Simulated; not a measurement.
# The stack of 2H-WS2 under 1T-CrSe2, shifted by a third of the diagonal under a gate

Wanted: Fermi level and gate voltage of the stack of 2H-WS2 under 1T-CrSe2, shifted by a third of the diagonal as it is charged.

Main program and level: unnamed code; plane-wave DFT, LDA, built-in PAW, in the first sound run; inputs show where later runs differ.

## 1. Set-up

The cell holds 6 atoms: 2 S, 1 W, 2 Se and 1 Cr. Cell: a = 3.195 Å, b = 3.195 Å, c = 50.594 Å, α = 90.0°, β = 90.0°, γ = 120.0°. Regions: layer 1: 2H-WS2, 3 atoms (2 S and 1 W); layer 2: 1T-CrSe2, 3 atoms (2 Se and 1 Cr). Vacuum lies along c.

## 2. Relaxing the slab

The starting cell is a guess, so the in-plane lattice and the atoms are relaxed first, with the slab cut off from its images along the normal.

File input.yaml:

```yaml
crystal:
  lattice:
    - [3.195, 0.0, 0.0]
    - [-1.5975, 2.7669511651, 0.0]
    - [0.0, 0.0, 50.5943453683]
  atoms:
    - { symbol: S, position: [0.3333333333, 0.6666666667, 0.4032071144] }
    - { symbol: W, position: [0.0, 0.0, 0.4375550263] }
    - { symbol: S, position: [0.3333333333, 0.6666666667, 0.4719029382] }
    - { symbol: Se, position: [0.0, 0.0, 0.5321863548] }
    - { symbol: Cr, position: [0.3333333333, 0.6666666667, 0.5644896202], spin: 3.0 }
    - { symbol: Se, position: [0.6666666667, 0.3333333333, 0.5967928856] }
  periodic: [true, true, false]
magnetization:
  spin_polarized: true
kpoints:
  mp_grid: { grid: [12, 12, 1] }
hamiltonian:
  xc: lda
scf:
  occupations: { method: fermi_dirac, width: 0.05 }
  convergence: { dr2_threshold: 1.0e-09 }
relax:
  f_tol: 0.004
  max_steps: 90
  cell: {}
output:
  write_potential: true
  write_density: true
  volumetric_format: npy
```

Started as:

```sh
$ dft run input.yaml --threads 4 --pin off --max-ram 12288MiB --backend cpu --events-out ev --progress --plain --runs-dir out
```

Numbers of over 12 decimals in the logs are rounded to 6 here.

The program printed:

```text
Warning: relax.cell: scf.convergence.dr2_threshold = 1e-9 eV is looser than the 1.53133060892e-10 eV advised for a relaxation that steers and ends on the stress (1e-10 eV for each atom of the cell: 6, times the square of relax.cell.stress_2d_tol = 0.05 N/m over 19.8 Å (the atoms' height at the walk's start and 5 Å past either face), 2.526e-2 GPa, over a crystal's default 0.05). What an SCF threshold leaves in a stress goes as its square root, and in the free energy as the threshold itself, and one threshold admits the most on a small cell: [figures from the program's tests cut] Set scf.convergence.dr2_threshold to 1.53133060892e-10 eV or tighter. [rest of the remark cut]
Engine: dft, aarch64-unknown-linux-gnu
Pseudopotentials: kind: paw
Pseudopotential: S, paw, valence charge 6, recommended cutoff 420 eV (normal), S.paw
Pseudopotential: W, paw, valence charge 14, recommended cutoff 420 eV (normal), W.paw
Pseudopotential: Se, paw, valence charge 16, recommended cutoff 420 eV (normal), Se.paw
Pseudopotential: Cr, paw, valence charge 14, recommended cutoff 420 eV (normal), Cr.paw
Functional definition: SPW92
  exchange = slater_x
  correlation = pw_c
Crystal: 6 atoms, lattice volume = 447.275 Å³
Basis set: ecut = 420 eV, 8857 PW (Γ)
Bands: 45, of which v1, the nominal top of the filled ones, is band 36 counted from 1 (35 counted from 0)
Symmetry: 6 space group operations
Space group: P3m1 (ITA 156), of the structure as read, at distance tolerance 7.6e-5 Å
Magnetic group: BNS 156.49 (UNI 1279), of the structure as read, at distance tolerance 7.6e-5 Å
k-points: 19 of 144 (time reversal used)
Non-local potential: S, projectors of the file, l = 0: 2, l = 1: 2, l = 2: 2
Non-local potential: W, projectors of the file, l = 0: 3, l = 1: 2, l = 2: 2, l = 3: 1
Non-local potential: Se, projectors of the file, l = 0: 2, l = 1: 2, l = 2: 3, l = 3: 1
Non-local potential: Cr, projectors of the file, l = 0: 3, l = 1: 2, l = 2: 3, l = 3: 1
PAW form: soft (Blöchl's): semilocal exchange-correlation on the pseudo side does not see the compensation charge
PAW frozen core: S, regenerated for the run's functional, and the local potential with it (the file was generated under x = pbe(κ = 0.804, μ = 0.219515), c = pbe(β = 0.066725))
PAW frozen core: W, regenerated for the run's functional, and the local potential with it (the file was generated under x = pbe(κ = 0.804, μ = 0.219515), c = pbe(β = 0.066725))
PAW frozen core: Se, regenerated for the run's functional, and the local potential with it (the file was generated under x = pbe(κ = 0.804, μ = 0.219515), c = pbe(β = 0.066725))
PAW frozen core: Cr, regenerated for the run's functional, and the local potential with it (the file was generated under x = pbe(κ = 0.804, μ = 0.219515), c = pbe(β = 0.066725))
PAW one-centre angular grid: S, 110 points (default); XC on 64 Gauss nodes
PAW one-centre angular grid: W, 590 points (default); XC on 64 Gauss nodes
PAW one-centre angular grid: Se, 590 points (default); XC on 64 Gauss nodes
PAW one-centre angular grid: Cr, 590 points (default); XC on 64 Gauss nodes
Starting moments: Σ|m| = 3 μB on 1 of 6 sites
Initial wavefunctions: pseudopotential atomic-orbital guess
Functional: x = slater, c = lda
SCF iter   1: F=—  HF=-25963.032431 eV  |F-HF|=—  |Δ(HF+E_count)|=         —  Δρ=2.76e-2 (↑2.76e-2 ↓1.51e-2)  dr2=7.93e0  dr2_m=3.57e-1  M=2.001 μB ∫|m|=2.485 μB  β_m=0.30  ethr=3.10e-3  ⟨swp⟩=17.4  Hψ=11573  notcnv=0
Mixer restart at iter 1: flushing history
preconditioner: auto → LDOS  [metal: Δε(μ)=0.030 eV  Ē_g=8.267 eV  σ=0.050 eV  W_gap=0.15  n_scr=32 (ndim 8)  ℏωp=10.5 eV  f_vac=0.731  D(μ)=3.32/eV (n_scr^D=18)]
spin=Collinear: LDOS preconditioning applied to the charge; magnetization (m = ρ↑ − ρ↓) channel mixes plain (no charge-response kernel on spin).
SCF iter   2: F=—  HF=-25961.664011 eV  |F-HF|=—  |Δ(HF+E_count)|=    1.37e0  Δρ=1.49e-2 (↑1.49e-2 ↓9.45e-3)  dr2=2.82e0  dr2_m=1.08e-1  M=2.042 μB ∫|m|=2.528 μB  β_m=0.44  ethr=3.10e-3  ⟨swp⟩=3.4  Hψ=3601  notcnv=0  defer=53
SCF iter   3: F=—  HF=-25961.544928 eV  |F-HF|=—  |Δ(HF+E_count)|=   1.19e-1  Δρ=5.67e-3 (↑5.67e-3 ↓5.67e-3)  dr2=2.23e0  dr2_m=1.13e-2  M=2.018 μB ∫|m|=2.508 μB  β_m=0.34  ethr=3.10e-3  ⟨swp⟩=3.1  Hψ=3477  notcnv=0  defer=54
SCF iter   4: F=—  HF=-25961.346554 eV  |F-HF|=—  |Δ(HF+E_count)|=   1.98e-1  Δρ=3.01e-3 (↑3.01e-3 ↓3.01e-3)  dr2=5.86e-1  dr2_m=7.09e-3  M=2.000 μB ∫|m|=2.490 μB  β_m=0.31  ethr=3.10e-3  ⟨swp⟩=3.9  Hψ=3298  notcnv=0  defer=42
SCF iter   5: F=—  HF=-25961.308807 eV  |F-HF|=—  |Δ(HF+E_count)|=   3.77e-2  Δρ=1.83e-3 (↑1.83e-3 ↓1.72e-3)  dr2=1.33e-1  dr2_m=3.66e-3  M=1.968 μB ∫|m|=2.458 μB  β_m=0.28  ethr=8.14e-4  ⟨swp⟩=3.6  Hψ=3108  notcnv=0  defer=42
SCF iter   6: F=—  HF=-25962.053467 eV  |F-HF|=—  |Δ(HF+E_count)|=         —  Δρ=2.80e-2 (↑2.80e-2 ↓2.48e-2)  dr2=7.09e-2  dr2_m=2.84e0  M=0.286 μB ∫|m|=0.579 μB  β_m=1.00  ethr=1.84e-4  ⟨swp⟩=2.6  Hψ=2695  notcnv=0  defer=43  κ⁻¹=1.1e-2(r=4)
SCF iter   7: F=—  HF=-25961.542867 eV  |F-HF|=—  |Δ(HF+E_count)|=   5.11e-1  Δρ=7.93e-3 (↑7.93e-3 ↓3.06e-3)  dr2=3.67e-1  dr2_m=8.76e-2  M=0.178 μB ∫|m|=0.298 μB  β_m=0.28  ethr=6.94e-5  ⟨swp⟩=3.8  Hψ=4751  notcnv=0  defer=45
SCF iter   8: F=—  HF=-25961.438399 eV  |F-HF|=—  |Δ(HF+E_count)|=   1.04e-1  Δρ=3.71e-3 (↑3.71e-3 ↓3.21e-3)  dr2=1.89e-2  dr2_m=4.68e-2  M=0.168 μB ∫|m|=0.284 μB  β_m=0.64  ethr=6.94e-5  ⟨swp⟩=3.1  Hψ=4333  notcnv=0  defer=45
SCF iter   9: F=—  HF=-25961.439276 eV  |F-HF|=—  |Δ(HF+E_count)|=   8.78e-4  Δρ=2.81e-3 (↑2.81e-3 ↓2.12e-3)  dr2=4.64e-3  dr2_m=2.46e-2  M=0.095 μB ∫|m|=0.161 μB  β_m=0.82  ethr=2.62e-5  ⟨swp⟩=3.1  Hψ=3465  notcnv=0  defer=43
SCF iter  10: F=—  HF=-25961.439116 eV  |F-HF|=—  |Δ(HF+E_count)|=   1.61e-4  Δρ=1.06e-3 (↑3.61e-4 ↓1.06e-3)  dr2=1.02e-2  dr2_m=1.09e-3  M=0.022 μB ∫|m|=0.037 μB  β_m=0.73  ethr=6.44e-6  ⟨swp⟩=3.3  Hψ=3935  notcnv=0  defer=43
SCF iter  11: F=—  HF=-25961.436576 eV  |F-HF|=—  |Δ(HF+E_count)|=   2.54e-3  Δρ=1.27e-4 (↑1.13e-4 ↓1.27e-4)  dr2=2.06e-4  dr2_m=2.02e-5  M=-0.003 μB ∫|m|=0.007 μB  β_m=0.71  ethr=6.44e-6  ⟨swp⟩=3.0  Hψ=4091  notcnv=0  defer=44
SCF iter  12: F=—  HF=-25961.436575 eV  |F-HF|=—  |Δ(HF+E_count)|=   7.53e-7  Δρ=3.69e-5 (↑3.12e-5 ↓3.69e-5)  dr2=3.81e-5  dr2_m=1.55e-6  M=-0.000 μB ∫|m|=0.001 μB  β_m=0.66  ethr=2.86e-7  ⟨swp⟩=4.4  Hψ=4339  notcnv=0  defer=44
[...]
Initial wavefunctions: pseudopotential atomic-orbital guess (no wavefunctions were taken with the density)
iter 1 solved again at ethr=1.18e-7 eV; its pass at ethr=3.10e-3 eV (dr2=8.53e-5 eV) is discarded
SCF iter   1: F=—  HF=-25962.324872 eV  |F-HF|=—  |Δ(HF+E_count)|=         —  Δρ=1.52e-5 (↑1.52e-5 ↓1.52e-5)  dr2=2.32e-6  dr2_m=4.75e-12  M=0.000 μB ∫|m|=0.000 μB  β_m=0.65  ethr=1.18e-7  ⟨swp⟩=6.6  Hψ=20458  notcnv=0
preconditioner: auto → Resta (q_TF=auto, 2.027 Å⁻¹)  ε∞=2.7  [insulator: Δε(μ)=0.132 eV  Ē_g=8.364 eV  σ=0.050 eV  W_gap=0.55  n_scr=32 (ndim 8)  ℏωp=10.8 eV  f_vac=0.743  D(μ)=1.35/eV (n_scr^D=12)  ε∞_Penn≈2.7  vacuum switching on, ρ_ref=5.1e-3 e/Å³]
spin=Collinear: Resta preconditioning applied to the charge; magnetization (m = ρ↑ − ρ↓) channel mixes plain (no charge-response kernel on spin).
SCF iter   2: F=—  HF=-25962.324752 eV  |F-HF|=—  |Δ(HF+E_count)|=   1.20e-4  Δρ=5.52e-6 (↑5.52e-6 ↓5.51e-6)  dr2=3.31e-7  dr2_m=9.18e-13  M=0.000 μB ∫|m|=0.000 μB  β_m=0.50  ethr=3.22e-9  ⟨swp⟩=3.3  Hψ=3714  notcnv=0
SCF iter   3: F=—  HF=-25962.324752 eV  |F-HF|=—  |Δ(HF+E_count)|=   4.39e-7  Δρ=2.90e-6 (↑2.90e-6 ↓2.90e-6)  dr2=2.89e-7  dr2_m=6.43e-13  M=0.000 μB ∫|m|=0.000 μB  β_m=0.52  ethr=4.60e-10  ⟨swp⟩=3.7  Hψ=3768  notcnv=0
SCF iter   4: F=—  HF=-25962.324752 eV  |F-HF|=—  |Δ(HF+E_count)|=   1.58e-7  Δρ=1.90e-6 (↑1.90e-6 ↓1.90e-6)  dr2=4.86e-7  dr2_m=1.95e-13  M=0.000 μB ∫|m|=0.000 μB  β_m=0.43  ethr=4.02e-10  ⟨swp⟩=2.9  Hψ=2469  notcnv=0
SCF iter   5: F=—  HF=-25962.324752 eV  |F-HF|=—  |Δ(HF+E_count)|=   7.60e-8  Δρ=1.19e-6 (↑1.19e-6 ↓1.18e-6)  dr2=4.34e-8  dr2_m=2.16e-13  M=0.000 μB ∫|m|=0.000 μB  β_m=0.61  ethr=4.02e-10  ⟨swp⟩=2.9  Hψ=2264  notcnv=0
SCF iter   6: F=—  HF=-25962.324752 eV  |F-HF|=—  |Δ(HF+E_count)|=   1.59e-7  Δρ=6.96e-7 (↑6.96e-7 ↓6.94e-7)  dr2=5.58e-8  dr2_m=2.98e-14  M=0.000 μB ∫|m|=0.000 μB  β_m=0.54  ethr=6.03e-11  ⟨swp⟩=3.7  Hψ=3650  notcnv=0
SCF iter   7: F=—  HF=-25962.324752 eV  |F-HF|=—  |Δ(HF+E_count)|=   2.88e-8  Δρ=4.03e-7 (↑4.03e-7 ↓4.03e-7)  dr2=1.07e-8  dr2_m=1.04e-14  M=-0.000 μB ∫|m|=0.000 μB  β_m=0.48  ethr=6.03e-11  ⟨swp⟩=3.0  Hψ=3397  notcnv=0
SCF iter   8: F=—  HF=-25962.324752 eV  |F-HF|=—  |Δ(HF+E_count)|=   1.91e-9  Δρ=1.51e-7 (↑1.48e-7 ↓1.51e-7)  dr2=4.61e-10  dr2_m=4.17e-14  M=-0.000 μB ∫|m|=0.000 μB  β_m=0.60  ethr=1.49e-11  ⟨swp⟩=3.2  Hψ=2810  notcnv=0
SCF iter   9: F=-25962.324752 eV  HF=-25962.324752 eV  |F-HF|=4.73e-10  |Δ(HF+E_count)|=  5.82e-11  Δρ=1.23e-7 (↑1.22e-7 ↓1.23e-7)  dr2=5.73e-10  dr2_m=1.51e-14  M=-0.000 μB ∫|m|=0.000 μB  ethr=1.00e-12  ⟨swp⟩=12.0  Hψ=13747  notcnv=0
the starting moments were not kept: the SCF closed with an absolute magnetisation of 1.6e-7 μB, where they sum to 3 μB in size (1 site). That is at most 0.1 of that sum. Measured as dr2_m measures the in/out step, that magnetisation stands 9.2e-15 eV from none, at or under the dr2_threshold of 1.0e-9 eV: it is no larger than a step whose dr2_m would equal this threshold.
SCF 8 converged in 9 iterations: F = -25962.324752 eV  dr2 = 5.73e-10
relax step   8: F+E_penalty+E_count = -25962.32475236 eV  Δ(F+E_penalty+E_count) = +1.068e-3 eV  max|allowed force component| = 1.268e-3 eV/Å  Δτ_max = 0.0000 Å  P = -0.009 N/m  Ω = 427.736 Å³  fix = [c, alpha, beta]  reactions: c -0.000 N/m  stress off target by 9.48e-3 N/m on what of the cell is left free  SCF on the basis re-selected at this cell (its energy is not comparable with the rows above)  (9 SCF iters)
basis re-selected at this cell: Δ(F+E_penalty+E_count) = +1.068e-3 eV, ΔP = -0.012 N/m vs the last step (what re-selecting the basis moved, of the pressure what is left beyond the Pulay correction that the steps carried, after the strain that the cell walked since its last selection, with what the two solves' SCF thresholds leave and, on support functions, any second-order correction that the steps lacked; it is no m [...]
WARN: The output density's exchange-correlation potential varies sharply where the density is thin. Do not read a vacuum level from v_tot or v_xc, or from such a field of the output density. On a cell that repeats whose density bears no net charge and no dipole along the vacuum's axis use v_es (v_loc + v_h of the components); under efield.dipole_correction with no amplitude use v_es + v_field, which holds any externa [...]
SCF converged after 9 iterations
Magnetization: -0.0000 μB (36.0000 up, 36.0000 down)
Absolute magnetization: 0.0000 μB (∫|ρ↑−ρ↓|, with the PAW one-centre terms)
Spin contamination: 0.0000 ħ² per cell (⟨S²⟩ above its minimum at these occupations)
Per-site moments (μB) at R_I (Å): [(-9.466908063746523e-9, 0.983936), (4.264550422784042e-9, 0.983936), (2.6904149149690416e-9, 0.984887), (2.0849497678457995e-8, 0.986411), (-8.034907879500149e-8, 0.985771), (1.15054918087268e-8, 0.985771)]
Free energy (F): -25962.324752 eV
Harris-Foulkes:  -25962.324752 eV  (|F-HF|=4.73e-10)
Internal energy: -25962.312367 eV  (E = F + TS)
E sigma→0 (E₀):  -25962.318560 eV
Entropy (-TS):   -0.012385 eV (-2.064 meV/atom)
Fermi energy:    -4.894305 eV
--- Per-component energies (eV) ---
  E_band       = -2323.059112
  E_kinetic    = 1256.008891
  E_local      = -505046.431541  (includes V_loc(G=0)·N_el)
  E_nonlocal   = -1027.725899
  E_hartree    = 251623.112282
  E_xc         = -807.550547
  E_vxc        = -794.586898  (∫ρ·V_xc dr)
  E_paw        = -14243.417620  (= ΣΔE_a)
  E_vpaw       = 43.447218  (= ΣTr[D̂ρ^β])
  E_aug_tail   = -0.000906  (compensation charges beyond the density's cutoff)
  E_ewald      = 242278.303577
  E_core_change = 5.389397  (= ΣΔE_core)
  E_smearing   = -0.012385  (= −TS)
  E_closure    = 0.000000  (closes the sum)
  Σ components = -25962.324752   (vs F -25962.324752, Δ=0.00e0)
--- Forces (eV/Å), atoms counted from 1 ---
  atom   1  S      0.00000000     0.00000000    -0.00105809
  atom   2  W      0.00000000    -0.00000000     0.00007596
  atom   3  S      0.00000000     0.00000000     0.00122961
  atom   4  Se     0.00000000    -0.00000000    -0.00010814
  atom   5  Cr     0.00000000    -0.00000000     0.00061623
  atom   6  Se     0.00000000     0.00000000     0.00050595
  max |Σ_I F_I| component: 1.26e-3 eV/Å
--- 2D stress c σ (N/m, compression-positive) ---
       -0.009483       0.000000      -0.000000
        0.000000      -0.009483      -0.000000
       -0.000000      -0.000000      -0.000000
  P = ½ c Tr σ = -0.0095 N/m
--- Band table (eV; the first three rows and the last of 38) ---
  k-point 0 ↑: bands = [... 32 lower, -6.1139, -5.6602, -5.6602, -5.4382, -3.5635, -3.5635, -2.8673, -2.8673, ... 5 higher]
  k-point 1 ↑: bands = [... 32 lower, -6.1426, -5.8989, -5.7922, -5.5426, -3.9408, -3.5582, -2.9758, -2.9638, ... 5 higher]
  k-point 2 ↑: bands = [... 32 lower, -6.7177, -6.2737, -6.0496, -5.7707, -4.3778, -3.6526, -3.4086, -3.0410, ... 5 higher]
  k-point 18 ↓: bands = [... 32 lower, -8.1777, -8.1387, -5.9261, -4.7436, -4.7259, -4.6083, -3.9110, -3.0939, ... 5 higher]
  the weakly bound empty levels are not read free of the cell's end (no_gap_told)
--- Relaxed structure (7 steps of the walk, 7 accepted, 1 SCFs on fresh bases) ---
  F+E_penalty+E_count = -25962.32475236 eV   max|allowed force component| = 1.268e-3 eV/Å   (the final SCF, on the basis selected at the relaxed cell)
  cell:  # Å, volume = 427.7355 Å³
    - [3.124434, 0.0, 0]
    - [-1.562217, 2.705839, 0]
    - [0, 0, 50.5943453683]
  atoms:
    - { symbol: S, position: [0.333333, 0.666667, 0.409340] }
    - { symbol: W, position: [-9.251830108139142e-18, -3.0839528462168936e-17, 0.440186] }
    - { symbol: S, position: [0.333333, 0.666667, 0.471102] }
    - { symbol: Se, position: [-1.3933175113896136e-17, -3.083952846216892e-17, 0.530823] }
    - { symbol: Cr, position: [0.333333, 0.666667, 0.561851] }
    - { symbol: Se, position: [0.666667, 0.333333, 0.592831] }
```

Run time: 4.3 min. Hardware: 4 threads of Arm Neoverse V1, shared host; peak memory 1.2 GiB; 17 min of CPU time.

The steps of the relaxation:

```tsv
step	energy less that of the first step (eV)	largest force component (eV/Å)	volume (Å³)
1	0.0000	3.1794	447.27
2	-0.8326	0.3952	439.92
3	-0.8818	0.0443	423.07
4	-0.8871	0.0432	427.37
5	-0.8889	0.0279	428.65
6	-0.8890	0.0566	427.87
7	-0.8892	0.0011	427.74
8*	-0.8882	0.0013	427.74
```

Relaxation steps marked * repeat the geometry before them on a plane-wave basis chosen anew for their cell, so energy and pressure can jump there.

Forces are held to the 6 operations that the run works with; a distortion that breaks them can't arise in this run.

```tsv
cell as run	before	after	change
a (Å)	3.195	3.124	-2.2 %
b (Å)	3.195	3.124	-2.2 %
```

The atoms that moved most (Å, along periodic axes as changes of fractional coordinates times the final cell, across vacuum about the mean position):

```tsv
atom	dx	dy	dz	length
S1	0.000	0.000	0.310	0.310
Se6	0.000	0.000	-0.200	0.200
Cr5	0.000	0.000	-0.134	0.134
W2	0.000	0.000	0.133	0.133
Se4	0.000	0.000	-0.069	0.069
S3	0.000	0.000	-0.041	0.041
```

Final coordinates:

```xyz
6
Lattice="3.1244 0.0000 0.0000 -1.5622 2.7058 0.0000 0.0000 0.0000 50.5943" Properties=species:S:1:pos:R:3
S     0.0000    1.8039   20.7103
W     0.0000    0.0000   22.2709
S     0.0000    1.8039   23.8351
Se    0.0000    0.0000   26.8567
Cr    0.0000    1.8039   28.4265
Se    1.5622    0.9019   29.9939
```

This step gave:

```
energy at zero smearing : -25962.3186 eV
```

The lattice constant a goes from 3.195 to 3.124 Å.

(Continued in part 2 of 3.)

[Logs are printed without paths, hosts, clocks, repeated set-up lines and the standing remarks that a program may print on its own settings, such as how far it seeks lower states.]

[Hosts, paths, dates, database ids (printed as entryN), source tags and the programs' standing remarks are cut or masked in the printed files.]

[Maps of the electrostatic potential energy from the program leave out the sawtooth potential of an applied field or a dipole correction, so their vacuum need not be flat; planar profiles and work functions include it.]
